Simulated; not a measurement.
# CaSnSe3 (model cell, started as cubic perovskite with Sn in the octahedra): phonon inputs changed

Aim: a phonon run on CaSnSe3 (model cell, started as cubic perovskite with Sn in the octahedra) at the usual settings, then tests of other inputs against it.

Main program and level: unnamed code; DFT PBEsol, scalar-relativistic, plane waves, PAW; PAW set soft_1.

This is a report of a sequence of runs, with most program output left out.

The structure was built from a prototype and need not be the compound's stable phase.

## (1) The structure

It takes space group Pm-3m (No. 221, cubic). Conventional cell: a = 5.209 Å, b = 5.209 Å, c = 5.209 Å, α = 90.00°, β = 90.00°, γ = 90.00°. Nearest to Ca lie 12 Se at 3.68 Å. Nearest to Sn lie 6 Se at 2.60 Å. Nearest to Se lie 2 Sn at 2.60 Å and 4 Ca at 3.68 Å. Farther neighbours and most contacts between anions are not listed.

## (2) Modes at Γ

The cell comes from relaxations at this level that are not shown. The zone centre comes first: it holds the modes that light can see, as far as symmetry allows. No field response is asked, since the mesh shows no gap.

input.yaml reads:

```yaml
crystal:
  lattice:
    - [5.2086939713, 0.0, 0.0]
    - [0.0, 5.2086939713, 0.0]
    - [0.0, 0.0, 5.2086939713]
  atoms:
    - { symbol: Ca, position: [0.0, 0.0, 0.0] }
    - { symbol: Sn, position: [0.5, 0.5, 0.5] }
    - { symbol: Se, position: [0.5, 0.5, 0.0] }
    - { symbol: Se, position: [0.5, 0.0, 0.5] }
    - { symbol: Se, position: [0.0, 0.5, 0.5] }
kpoints:
  mp_grid: { grid: [8, 8, 8] }
hamiltonian:
  xc: pbesol
  pseudopotentials: { kind: paw, paw: { folder: soft_1 }, xc_functional: pbe }
scf:
  occupations: { method: methfessel_paxton, width: 0.2 }
output:
  eigenvalues: true
phonons:
  method: dfpt
```

The run is started by

```
$ dft run input.yaml --threads 4 --pin off --max-ram 16384MiB --backend cpu --events-out ev --progress --plain --runs-dir out
```

Wall time 95 s (4 threads of Arm Neoverse V2, shared host); peak memory 2.5 GiB.

This step gave:

```yaml
volume_per_atom: 28.26 Å³
gap_on_the_k_mesh: 0 eV
sum_rule_residual_before_enforcement: 3.14e-5 eV/Å²
point_group: m-3m
highest_optical_mode_at_the_zone_centre_no_lo_to_term: 235.0 cm⁻¹
lowest_optical_zone_centre_mode: -117.3 cm⁻¹
```

Patterns of degenerate modes are one choice out of their space. The modes at Γ (shares of kinetic energy by element, %) (negative means imaginary):

```tsv
mode	frequency (cm⁻¹)	symmetry	Ca %	Sn %	Se %
1	-117.3	T1u	67	2	31
2	-117.3	T1u	67	2	31
3	-117.3	T1u	67	2	31
4	-71.6	T2u	0	0	100
5	-71.6	T2u	0	0	100
6	-71.6	T2u	0	0	100
7	-32.5	T1u	23	42	35
8	-32.5	T1u	23	42	35
9	-32.5	T1u	23	42	35
10	0.0	acoustic	10	30	60
11	0.0	acoustic	10	30	60
12	0.0	acoustic	10	30	60
13	235.0	T1u	0	26	74
14	235.0	T1u	0	26	74
15	235.0	T1u	0	26	74
```

Displacements in mode 3 (-117.3 cm⁻¹), the largest set to 1:
```
Ca1  0.00  0.08  1.00
Sn2  0.00  0.01  0.11
Se3  0.00 -0.03  0.01
Se4  0.00  0.00 -0.34
Se5  0.00 -0.03 -0.34
```

Displacements in mode 6 (-71.6 cm⁻¹), the largest set to 1:
```
Ca1  0.00  0.00  0.00
Sn2  0.00  0.00  0.00
Se3  0.23 -0.54  0.00
Se4 -0.23  0.00  1.00
Se5  0.00  0.54 -1.00
```

Before it was imposed, the acoustic sum rule was missed by 3.1e-5 eV/Å². Small misses are needed for a sound result but don't prove that mesh and cutoff are converged. The lowest optical mode is imaginary, 117.3i cm⁻¹, so the energy falls along it.

## (3) Phonons on a q mesh

Stability and thermal properties need the whole zone. Linear response on a 2×2×2 q mesh gives force constants as far as a supercell of that size would.

input.yaml, as its differences from that of step 2:

```diff
@@ -22 +22,8 @@
   method: dfpt
+  qmesh: [2, 2, 2]
+  temperatures: { t_max: 1000, t_step: 50 }
+  qpath:
+    path:
+      - [[0.0, 0.0, 0.0], [0.0, 0.5, 0.0], [0.5, 0.5, 0.0], [0.0, 0.0, 0.0], [0.5, 0.5, 0.5], [0.0, 0.5, 0.0]]
+      - [[0.5, 0.5, 0.5], [0.5, 0.5, 0.0]]
+    npoints: 10
```

Elapsed: 7 min, on 4 threads; peak memory 2.1 GiB.

This step gave:

```yaml
sum_rule_residual_before_enforcement: 3.40e-5 eV/Å²
lowest_frequency_on_the_path: -117.8 cm⁻¹
highest_frequency_on_the_path_or_at_a_solved_wavevector: 236.1 cm⁻¹
lowest_mode_on_the_q_mesh_acoustic_modes_at_gamma_apart: -117.8 cm⁻¹
```

Frequencies (cm⁻¹) solved at each irreducible wavevector; negative means imaginary. Frequencies by wavevector, by row:

```tsv
q in reciprocal lattice units	star	mode 1	mode 2	mode 3	mode 4	mode 13	mode 14	mode 15
0 0 0	1	-117.3	-117.3	-117.3	-71.6	235	235	235
0 0 -0.5	3	-107	-107	-75.8	-69.7	202.7	235.3	235.3
0 -0.5 -0.5	3	-114.3	-114.3	-92.7	-78.7	190.5	218.2	235.8
-0.5 -0.5 -0.5	1	-117.8	-117.8	-117.8	-96.8	188.8	188.8	233.3
```

Symmetry leaves 4 wavevectors to solve. The lowest mode among them, the acoustic zeros apart, lies at q = (-0.5, -0.5, -0.5) and is imaginary, 117.8i cm⁻¹, so the energy falls along it.

## (4) Test: a typed displacement of 0.08 Å

The change under test: a typed displacement of 0.08 Å. A short step drowns in force noise and a long one picks up anharmonic terms. Against the base run the input also has finite displacements, to which this key belongs, in place of linear response, in the unit cell.

input.yaml, the sections that differ from step 3:

```yaml
phonons:
  method: fd
  supercell: [1, 1, 1]
  amplitude: 0.08
# crystal, kpoints, hamiltonian, scf, output: as in step 3
```

Wall time 53 s (4 threads); peak memory 0.95 GiB.

The run was cut off at the time limit after its SCF cycle had converged; no result of it is taken.

The program's message: “Warning:”

## (5) Results

| Item | Value |
| --- | --- |
| highest optical mode at the zone centre (no LO-TO term), base | 235 cm⁻¹ |
| lowest optical zone-centre mode, base | -117 cm⁻¹ |

What this shows: With a typed displacement of 0.08 Å the run was stopped at its time limit after 53 s, which says nothing on the setting. The base run itself has imaginary modes: it ran to its end, but the structure is not a minimum. With no gap, or one that is small against the smearing, the frequencies hang on the k mesh and the smearing, most of all near Kohn anomalies. Spin-orbit coupling is left out, which can matter for the heavy elements here. The PAW files were made for PBE and serve the other functionals too. A phonon run warned that its eigensolver left some bands unconverged in a pass. The starting cell was built on a prototype and not taken from a measurement, so the phase need not exist. These are harmonic frequencies at zero temperature: anharmonic shifts, linewidths and thermal expansion are left out.

[Logs are printed without paths, hosts, clocks, repeated set-up lines and the standing remarks that a program may print on its own settings, such as how far it seeks lower states.]

[Hosts, paths, dates, database ids (printed as entryN), source tags and the programs' standing remarks are cut or masked in the printed files.]
